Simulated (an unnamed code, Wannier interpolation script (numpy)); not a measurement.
## 2H NbTe2 monolayer: spin Hall conductivity from Wannier functions

How well does 2H NbTe2 monolayer turn a charge current into a spin current?

Calculated with the unnamed code; PBE, plane waves, spinors with spin–orbit coupling; Wannier interpolation.

Most raw output is cut from this account.

## (1) Set-up

The cell holds 3 atoms: 1 Nb and 2 Te. Its edges and angles: a = 3.847 Å, b = 3.847 Å, c = 16.910 Å, α = 90.0°, β = 90.0°, γ = 120.0°. own sheet built from covalent radii, 13 A of vacuum; start for a relaxation. Vacuum lies along c.

 

## (2) Coarse relaxation

The built sheet is only a guess, so atoms and in-plane cell are relaxed first, cheaply: no spin–orbit coupling and a coarse mesh. The height of the cell is held.

Input file input.yaml:

```yaml
crystal:
  lattice:
    - [3.84748, 0.0, 0.0]
    - [-1.92374, 3.332015, 0.0]
    - [0.0, 0.0, 16.91]
  atoms:
    - { symbol: Nb, position: [0.0, 0.0, 0.5] }
    - { symbol: Te, position: [0.33333333, 0.66666667, 0.615655] }
    - { symbol: Te, position: [0.33333333, 0.66666667, 0.384345] }
kpoints:
  mp_grid: { grid: [5, 5, 1] }
scf:
  occupations: { method: fermi_dirac, width: 0.05 }
  max_iter: 100
hamiltonian:
  xc: pbe
relax:
  adjacent_minimum: "off"
  f_tol: 0.05
  max_steps: 40
  cell: { fix: [c, alpha, beta] }
```

The run is started by

```console
$ dft run input.yaml --threads 4 --pin off --max-ram 10240MiB --backend cpu --events-out ev --progress --plain --runs-dir out
```

It took 3.1 s on 4 threads of Arm Neoverse V2, shared host; peak memory 0.47 GiB; 9.4 s of CPU time.

Relaxation path:

| step | energy less that of the first step (eV) | largest force component (eV/Å) | pressure (GPa) | volume (Å³) |
| --- | --- | --- | --- | --- |
| 1 | 0.0000 | 1.5332 | -3.60 | 216.78 |
| 2 | -0.3223 | 0.4825 | 0.05 | 210.21 |
| 3 | -0.3753 | 0.0414 | -0.04 | 199.73 |
| 4* | -0.3743 | 0.0412 | -0.04 | 199.73 |

Relaxation steps marked * repeat the geometry before them on a plane-wave basis chosen anew for their cell, so energy and pressure can jump there.

The run keeps the 12 symmetry operations that it works with, so distortions that break them were not tested.

| cell as run | before | after | change |
| --- | --- | --- | --- |
| a (Å) | 3.847 | 3.693 | -4.0 % |
| b (Å) | 3.847 | 3.693 | -4.0 % |

The atoms that moved most (Å, along periodic axes as changes of fractional coordinates times the final cell, across vacuum about the mean position):

| atom | dx | dy | dz | length |
| --- | --- | --- | --- | --- |
| Te3 | 0.000 | 0.000 | 0.110 | 0.110 |
| Te2 | 0.000 | 0.000 | -0.110 | 0.110 |

The relaxed structure:

```
Nb Te
1.0
     3.69301    0.00000    0.00000
    -1.84650    3.19824    0.00000
     0.00000    0.00000   16.91000
Nb Te
1 2
Direct
  0.00000 0.00000 0.50000
  0.33333 0.66667 0.60918
  0.33333 0.66667 0.39082
```

## (3) Relaxation

A finer mesh and a tighter force limit carry the relaxation on; a new start also renews the basis for the changed cell.

Input file input.yaml:

```yaml
crystal:
  lattice:
    - [3.6930085311, 0.0, 0.0]
    - [-1.8465042656, 3.1982392043, 0.0]
    - [0.0, 0.0, 16.91]
  atoms:
    - { symbol: Nb, position: [0.0, 0.0, 0.5] }
    - { symbol: Te, position: [0.3333333333, 0.6666666667, 0.6091788165] }
    - { symbol: Te, position: [0.3333333333, 0.6666666667, 0.3908211835] }
kpoints:
  mp_grid: { grid: [8, 8, 1] }
scf:
  occupations: { method: fermi_dirac, width: 0.05 }
  max_iter: 100
hamiltonian:
  xc: pbe
relax:
  adjacent_minimum: "off"
  f_tol: 0.01
  max_steps: 60
  cell: { fix: [c, alpha, beta] }
```

Elapsed: 3.7 s, on 4 threads; peak memory 0.46 GiB.

Little changed from the start: no atom moved by 0.005 Å and no cell edge by 0.1 %.

## (4) The state with spin–orbit coupling

Without spin–orbit coupling the spin Hall conductivity of a non-magnetic crystal vanishes, so the run uses two-component states. It also sets the energy scale for the windows of the Wannier step. A path through the zone is solved too, as a test for the model.

Input file input.yaml:

```yaml
crystal:
  lattice:
    - [3.6905896551, 0.0, 0.0]
    - [-1.8452948276, 3.1961443962, 0.0]
    - [0.0, 0.0, 16.91]
  atoms:
    - { symbol: Nb, position: [0.0, 0.0, 0.5] }
    - { symbol: Te, position: [0.3333333333, 0.6666666667, 0.6091070286] }
    - { symbol: Te, position: [0.3333333333, 0.6666666667, 0.3908929714] }
kpoints:
  mp_grid: { grid: [7, 7, 1] }
  band_path:
    path:
      - [0.0, 0.0, 0.0]
      - [0.5, 0.0, 0.0]
      - [0.3333333333, 0.3333333333, 0.0]
      - [0.0, 0.0, 0.0]
    npoints: 15
scf:
  occupations: { method: fermi_dirac, width: 0.05 }
  n_extra_bands: 13
  max_iter: 120
hamiltonian:
  xc: pbe
magnetization:
  noncollinear: true
  spin_orbit: true
output:
  write_bands: true
  eigenvalues: true
checkpoint:
  write: ck
```

The job ended after 21 s (4 threads; peak memory 1.1 GiB; 80 s of CPU time).

This step gave:

| Property | Result |
| --- | --- |
| Fermi energy | 1.585 eV |

The run, held to time reversal, converged; its Fermi energy lies at 1.59 eV on this program's zero.

## (5) Topological invariants

The run restarts from the converged density, follows the filled states over planes of the zone, and reads parities where the symmetry of the state allows it.

input.yaml, the sections that differ from step 4:

```yaml
kpoints:
  mp_grid: { grid: [7, 7, 1] }
checkpoint:
  read: ck
output:
  topological_invariants: true
# crystal, scf, hamiltonian, magnetization: as in step 4
```

Elapsed: 34 s, on 4 threads; peak memory 1.3 GiB.

Planes of the zone:

| normal | place | result |
| --- | --- | --- |
| b3 | centre | bands touch or are unresolved |

With an odd number of electrons, Kramers partners tie the last filled band to the next, so the system conducts and no index is defined.

## (6) Wannier functions

Hall sums need up to millions of k-points, far too many to solve directly. Wannier functions carry the Hamiltonian from a coarse mesh to any point. States in the frozen window are kept exactly on the mesh, and the wide outer window gives the s and p orbitals states to project on.

Trial orbitals: Nb 5s, Nb 4d, Te 5s and Te 5p (28 spinor functions). The windows are counted from the Fermi energy of the run before: outer to 10.8 eV above it, frozen to 3.0 eV.

Changes to input.yaml since step 5:

```diff
@@ -23,2 +23,10 @@
 output:
-  topological_invariants: true
+  wannier:
+    kmesh: [4, 4, 1]
+    projections:
+      - { species: Nb, l: s, shell: 5 }
+      - { species: Nb, l: d, shell: 4 }
+      - { species: Te, l: s, shell: 5 }
+      - { species: Te, l: p, shell: 5 }
+    seedname: w
+    disentanglement: { window: [-10.54, 12.42], frozen_window: [-10.54, 4.59] }
```

Elapsed: 17 s, on 4 threads; peak memory 1.1 GiB; 65 s of CPU time.

The run warns that some states missed the solver's threshold; the test on the path below shows whether that reached the model.

The run wrote the overlaps, projections and energies for the next step.

## (7) Sums over the zone

The spin Berry curvature peaks sharply where spin–orbit coupling splits states near the Fermi energy, so the sum is repeated on finer meshes, and a temperature smooths the occupation step.

A script picks the subspace from the projections, lowers the spread by a short descent, and takes spin and orbital operators from the orthonormalised projections. Pairs of states closer than 0.02 eV are damped in the spin and orbital sums (the key broadening serves the optics alone). Meshes are rounded to multiples of the Wannier mesh, and the results are averaged over the point group, which imposes its zeros and equalities. The tops of the windows are set anew from the energies on the Wannier mesh. The cell holds 16.9 Å along the normal, vacuum included. Logs give S/cm of that cell; tables and results give the sheet's conductance, and components with a current or field along the normal have no meaning.

Input file berry.in:

```
seed = w
model = projections
fermi_energy = 1.58512
temperature = 100
threads = 4
electrons = 17
meshes = 52 52 1  108 108 1  164 164 1
reduce_mesh = true
outer_window = -10.54 12.03
frozen_window = -10.54 4.59
subspace_iterations = 15
spread_steps = 150
start = atomic
broadening = 0.1
plane = -0.5 -0.5 -0.0  1 0 0  0 1 0
plane_points = 61
node_window = 0.2
node_mesh = 14
bands_file = bands.tsv
path = 0 0 0  0.5 -0 0  0.33333333 0.33333333 0  0 0 0
check_window = 1.5
```

The run is started by

```console
$ python berry.py berry.in
```

Wall time 6.4 s (4 threads); peak memory 0.14 GiB.

The model misses the run's bands near the Fermi energy by more than 50 meV r.m.s. or 400 meV, so its sums are not taken as properties.

This step gave:

```yaml
least_singular_value_of_the_projections: 0.1429
miss_along_the_path_near_the_fermi_energy_r_m_s: 0.05639 eV
miss_along_the_path_near_the_fermi_energy_largest: 0.4119 eV
```

## (8) What came out

```json
{
  "Hall conductivities": "none obtained"
}
```

What this shows: No Hall value is taken from this chain: the model missed its limits, as told above.

[Logs and program files are shortened in this print: banners, set-up blocks, solver, clock and traceback lines can be left out without a mark of their own.]

[Logs are printed without paths, hosts, clocks, repeated set-up lines and the standing remarks that a program may print on its own settings, such as how far it seeks lower states.]

[Hosts, paths, dates, database ids (printed as entryN), source tags and the programs' standing remarks are cut or masked in the printed files.]

[Where a cell is said to come from a database of computed structures, the database is the Materials Project.]

[Lattice constants of own cells that a recipe calls measured were typed without a cited source.]
